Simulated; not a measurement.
# Simulated STM of Ir(111)-(√3×√3)R30°-As, fcc site, part 3 of 3

Wanted: filled- and empty-state images of Ir(111)-(√3×√3)R30°-As, fcc site.

Plane-wave DFT, r2SCAN, built-in PAW (the session's first sound run).

So far, work function, upper face (eV): step 2 (relaxation) 4.90; step 3 (band densities for the images) 4.92.

### 4. Varying the input

Level of this step: plane-wave DFT, r2SCAN, built-in PAW; Tersoff-Hamann images.

A run with a changed input: it repeats the earlier run that gave the images with kpoints.mp_grid.grid from [18, 18, 1] to [4, 4, 1]; its output block differs too.

Contents of input.yaml:

```yaml
crystal:
  lattice:
    - [4.7030203061, 0.0, 0.0]
    - [2.3515101531, 4.0729350596, 0.0]
    - [0.0, 0.0, 25.7894857258]
  atoms:
    - { symbol: Ir, position: [1.7e-09, 0.0, 0.3295916828] }
    - { symbol: Ir, position: [0.3333333333, 0.3333333317, 0.3295916828] }
    - { symbol: Ir, position: [0.666666665, 0.6666666683, 0.3295916828] }
    - { symbol: Ir, position: [0.0, 0.6666666667, 0.4155579195] }
    - { symbol: Ir, position: [0.3333333333, 0.0, 0.4155579195] }
    - { symbol: Ir, position: [0.6666666667, 0.3333333333, 0.4155579195] }
    - { symbol: Ir, position: [0.0039794642, 0.3293538692, 0.5005741052] }
    - { symbol: Ir, position: [0.3333333333, 0.6706461308, 0.5005741052] }
    - { symbol: Ir, position: [0.6626872025, 0.0, 0.5005741052] }
    - { symbol: Ir, position: [0.000424776, 0.0, 0.5870296397] }
    - { symbol: Ir, position: [0.3333333333, 0.3329085574, 0.5870296397] }
    - { symbol: Ir, position: [0.6662418907, 0.6670914426, 0.5870296397] }
    - { symbol: As, position: [0.3333333333, 1.0, 0.6588332287] }
kpoints:
  mp_grid: { grid: [4, 4, 1] }
hamiltonian:
  xc: r2scan
scf:
  occupations: { method: fermi_dirac, width: 0.05 }
  convergence: { dr2_threshold: 1.0e-09 }
  n_extra_bands: 26
efield:
  axis: 3
  dipole_correction: true
  ramp_position: 0.97
  ramp_width: 0.06
output:
  band_densities: [{ e_range: [-0.5, 0] }, { e_range: [0, 0.5] }]
  write_potential: true
  write_density: true
  volumetric_format: npy
```

Started as:

```sh
$ dft run input.yaml --threads 8 --pin off --max-ram 12288MiB --backend cpu --events-out ev --progress --plain --runs-dir out
```

Numbers of over 12 decimals in the logs are rounded to 6 here.

What it wrote:

```text
[...]
Crystal: 13 atoms, lattice volume = 494.000 Å³
Basis set: ecut = 500 eV, 12581 PW (Γ), exchange–correlation on 144×144×768 points (64 copies of the dense FFT grid, shifted against one another)
Bands: 136, of which v1, the nominal top of the filled ones, is band 110 counted from 1 (109 counted from 0)
Symmetry: 6 space group operations
[...]
k-points: 4 of 16 (time reversal used)
[...]
SCF iter   1: F=—  HF=-148245.264107 eV  |F-HF|=—  |Δ(HF+E_count)|=         —  Δρ=1.13e-2  dr2=6.05e0  dr2_τ=4.57e-1  ethr=1.77e-3  p=0.138 e·Å  D=5.05e-2 V/Å  ΔV_dip=-1.30 eV  dr2_dipole=2.17e0  V_vac-E_F(+/−)=4.32/5.62 eV  ⟨swp⟩=7.8  Hψ=2261  notcnv=0  defer=25
[...]
SCF iter  16: F=-148245.415634 eV  HF=-148245.415634 eV  |F-HF|=5.82e-10  |Δ(HF+E_count)|=  5.82e-11  Δρ=9.28e-8  dr2=3.74e-10  dr2_τ=7.64e-12  ethr=1.00e-12  p=0.056 e·Å  D=2.06e-2 V/Å  ΔV_dip=-0.53 eV  dr2_dipole=1.07e-10  V_vac-E_F(+/−)=4.88/5.41 eV  ⟨swp⟩=4.0  Hψ=1266  notcnv=0
SCF 1 converged in 16 iterations: F = -148245.415634 eV  dr2 = 3.74e-10
[...]
SCF converged after 16 iterations
[...]
Free energy (F): -148245.415634 eV
[...]
Internal energy: -148245.325328 eV  (E = F + TS)
E sigma→0 (E₀):  -148245.370481 eV
Entropy (-TS):   -0.090306 eV (-6.947 meV/atom)
Fermi energy:    6.005988 eV
Dipole field:    D = 0.020565 V/Å  (p = 0.056144 e·Å, saw-weighted, corrected)
Work function:   Φ+ = 4.8831 eV   Φ− = 5.4135 eV
[...]
--- Band table (eV) ---
  k-point 0: bands = [... 106 lower, 5.1564, 5.3308, 5.9638, 5.9638, 6.1298, 6.1533, 6.1533, 6.4817, ... 22 higher]
  k-point 1: bands = [... 106 lower, 5.2982, 5.5160, 5.6566, 5.7721, 6.2432, 6.3332, 6.5639, 6.6627, ... 22 higher]
  k-point 2: bands = [... 106 lower, 5.8765, 6.0042, 6.0257, 6.2171, 6.2260, 6.3533, 6.5086, 6.5722, ... 22 higher]
  k-point 3: bands = [... 106 lower, 5.4898, 5.5442, 5.8986, 5.9261, 6.1296, 6.3768, 6.5168, 6.5738, ... 22 higher]
--- Band densities, each state counted as filled ---
  window                                       electrons  max residual (eV)  cut levels
  e_range: [-0.5, 0]                            6.250000             1.8e-6           0
  e_range: [0, 0.5]                             5.250000             4.8e-6           0
```

The job ended after 13 s (8 threads of Arm Neoverse V2, shared host; peak memory 2.3 GiB).

```csv
quantity,this run,earlier run,difference
"work function, upper face (eV)",4.883,4.923,-0.039
"work function, lower face (eV)",5.413,5.520,-0.11
dipole along the normal (e·Å),0.05614,0.06329,-0.0071
decay constant at -0.5 V (Å⁻¹),1.268,1.257,0.012
"corrugation at -0.5 V, setpoint from 3.5 Å (Å)",0.3854,0.5772,-0.19
decay constant at +0.5 V (Å⁻¹),1.201,1.232,-0.030
"corrugation at +0.5 V, setpoint from 3.5 Å (Å)",0.7971,0.7416,0.055
```

What moves beyond 0.01 in its unit (for the dipole 0.5 % and 5e-5 e·Å, for corrugations under 0.1 Å a tenth of their size): dipole along the normal (-0.00714 e·Å), corrugation at -0.5 V, setpoint from 3.5 Å (-0.192 Å), work function, lower face (-0.107 eV), corrugation at +0.5 V, setpoint from 3.5 Å (+0.0555 Å) and work function, upper face (-0.0395 eV), among others.

The change shows in the results, which are not taken further.

### 5. Varying the input

An input spoilt on purpose, to show how the run answers: it repeats the earlier run that gave the images with efield.amplitude to 1.5, and scf.max_iter set to 75; its output block differs too.

Edit input.yaml of step 4 so:

```diff
@@ -20,3 +20,3 @@
 kpoints:
-  mp_grid: { grid: [4, 4, 1] }
+  mp_grid: { grid: [18, 18, 1] }
 hamiltonian:
@@ -27,2 +27,3 @@
   n_extra_bands: 26
+  max_iter: 75
 efield:
@@ -32,2 +33,3 @@
   ramp_width: 0.06
+  amplitude: 1.5
 output:
```

What it wrote:

```text
[...]
Crystal: 13 atoms, lattice volume = 494.000 Å³
Basis set: ecut = 500 eV, 12581 PW (Γ), exchange–correlation on 144×144×768 points (64 copies of the dense FFT grid, shifted against one another)
Bands: 136, of which v1, the nominal top of the filled ones, is band 110 counted from 1 (109 counted from 0)
Symmetry: 6 space group operations
[...]
k-points: 37 of 324 (time reversal used)
[...]
SCF iter   1: F=—  HF=-148346.596740 eV  |F-HF|=—  |Δ(HF+E_count)|=         —  Δρ=1.83e-1  dr2=6.33e3  dr2_τ=2.71e1  ethr=1.77e-3  p=0.150 e·Å  D=5.50e-2 V/Å  ΔV_dip=-1.42 eV  dr2_dipole=3.69e3  V_vac-E_F(+/−)=22.27/-6.87 eV  ⟨swp⟩=11.3  Hψ=31251  notcnv=0  defer=262
[...]
SCF iter  21: F=-148246.755741 eV  HF=-148246.755741 eV  |F-HF|=6.69e-10  |Δ(HF+E_count)|=   3.61e-9  Δρ=1.43e-7  dr2=6.22e-10  dr2_τ=7.50e-12  ethr=1.00e-12  p=1.822 e·Å  D=6.67e-1 V/Å  ΔV_dip=-17.21 eV  dr2_dipole=2.14e-10  V_vac-E_F(+/−)=14.83/1.45 eV  ⟨swp⟩=23.5  Hψ=25295  notcnv=0
WARN: efield: at this solve's end the planar-averaged density reaches 8.10e-5 e/Å³ inside the ramp window [0.9312, 0.1548] (bound 1e-5 e/Å³), and -1.03e-5 e/Å³ on another of its planes; the window's nearer edge stands 4.51 Å from this solve's nearest atom along the axis. Its free energy, forces, stress, dipole, levels and responses can be off, and this figure does not tell by how much. A short vacuum, a low `basis.ecutwfc` or `basis.ecutrho_ratio` and negative occupations (`scf.occupations.method`) can put density there. See the manual's quickstart, § The vacuum guard
SCF 1 converged in 21 iterations: F = -148246.755741 eV  dr2 = 6.22e-10
[...]
SCF converged after 21 iterations
Free energy (F): -148246.755741 eV
[...]
Internal energy: -148246.654642 eV  (E = F + TS)
E sigma→0 (E₀):  -148246.705192 eV
Entropy (-TS):   -0.101099 eV (-7.777 meV/atom)
Fermi energy:    5.390657 eV
Dipole field:    D = 0.667253 V/Å  (p = 1.821611 e·Å, saw-weighted, corrected)
Work function:   not extracted (applied field tilts the vacuum); planar V_es + V_field profile in the machine report
[...]
Vacuum region:   at the solve's end the planar-averaged density reaches 8.10e-5 e/Å³ inside the ramp window [0.9312, 0.1548] (bound 1e-5 e/Å³), and -1.03e-5 e/Å³ on another of its planes
[...]
--- Band table (eV; the first three rows and the last of 37) ---
  k-point 0: bands = [... 106 lower, 4.5528, 4.6277, 5.3553, 5.3553, 5.5037, 5.5349, 5.5349, 5.8643, ... 22 higher]
  k-point 1: bands = [... 106 lower, 4.5754, 4.5852, 5.2109, 5.3577, 5.4506, 5.5230, 5.6173, 5.8137, ... 22 higher]
  k-point 2: bands = [... 106 lower, 4.5672, 4.6268, 4.9061, 5.3090, 5.4570, 5.5241, 5.8368, 5.8430, ... 22 higher]
  k-point 36: bands = [... 106 lower, 5.0684, 5.1591, 5.1629, 5.1629, 5.3636, 5.5216, 5.5216, 5.5802, ... 22 higher]
--- Band densities, each state counted as filled ---
  window                                       electrons  max residual (eV)  cut levels
  e_range: [-0.5, 0]                            6.123457             3.9e-6           0
  e_range: [0, 0.5]                             6.203704             8.9e-5           0
```

The job ended after 2.8 min (8 threads; peak memory 6 GiB; 22 min of CPU time).

```csv
quantity,this run,earlier run,difference
dipole along the normal (e·Å),1.822,0.06329,1.8
decay constant at -0.5 V (Å⁻¹),1.745,1.257,0.49
"corrugation at -0.5 V, setpoint from 3.5 Å (Å)",0.5741,0.5772,-0.0032
decay constant at +0.5 V (Å⁻¹),1.729,1.232,0.50
"corrugation at +0.5 V, setpoint from 3.5 Å (Å)",0.6834,0.7416,-0.058
```

The applied field differs between the two, so the dipoles differ in any case.

Besides the dipole, what moves beyond 0.01 in its unit (for the dipole 0.5 % and 5e-5 e·Å, for corrugations under 0.1 Å a tenth of their size): decay constant at +0.5 V (+0.497 Å⁻¹), decay constant at -0.5 V (+0.489 Å⁻¹) and corrugation at +0.5 V, setpoint from 3.5 Å (-0.0582 Å).

In so strong a field the program warns of density in the ramp of the sawtooth; these numbers are not the system's.

### 6. Outcome

| Quantity | Value |
| --- | --- |
| work function | 4.92 eV |
| filled states, sample bias -0.1 V, setpoint the mean density at 3.5 Å | corrugation 0.60 Å, highest over As |
| filled states, sample bias -0.5 V, setpoint the mean density at 3.5 Å | corrugation 0.58 Å, highest over As |
| filled states, sample bias -1 V, setpoint the mean density at 3.5 Å | corrugation 0.60 Å, highest over As |
| empty states, sample bias +0.1 V, setpoint the mean density at 3.5 Å | corrugation 0.60 Å, highest over As |
| empty states, sample bias +0.5 V, setpoint the mean density at 3.5 Å | corrugation 0.74 Å, highest over As |
| empty states, sample bias +1 V, setpoint the mean density at 3.5 Å | corrugation 0.60 Å, highest over As |

**Reading.** The bright spots lie over As in the filled states and over As in the empty states, with corrugations from 0.58 to 0.74 Å. Between 3 and 5 Å the density falls as exp(−2κz) with κ from 1.21 to 1.29 Å⁻¹, so the current drops by a factor of 11 to 13 per ångström. Windows of 0.1 eV or less hold few states of the mesh, so their images are sensitive to sampling. The Tersoff-Hamann model takes an s-wave tip and leaves out forces between tip and sample. The in-plane cell was held at the value typed in, not relaxed. Spin-orbit coupling is left out, which matters for the bands of elements this heavy.

[Logs are printed without paths, hosts, clocks, repeated set-up lines and the standing remarks that a program may print on its own settings, such as how far it seeks lower states.]

[Hosts, paths, dates, database ids (printed as entryN), source tags and the programs' standing remarks are cut or masked in the printed files.]
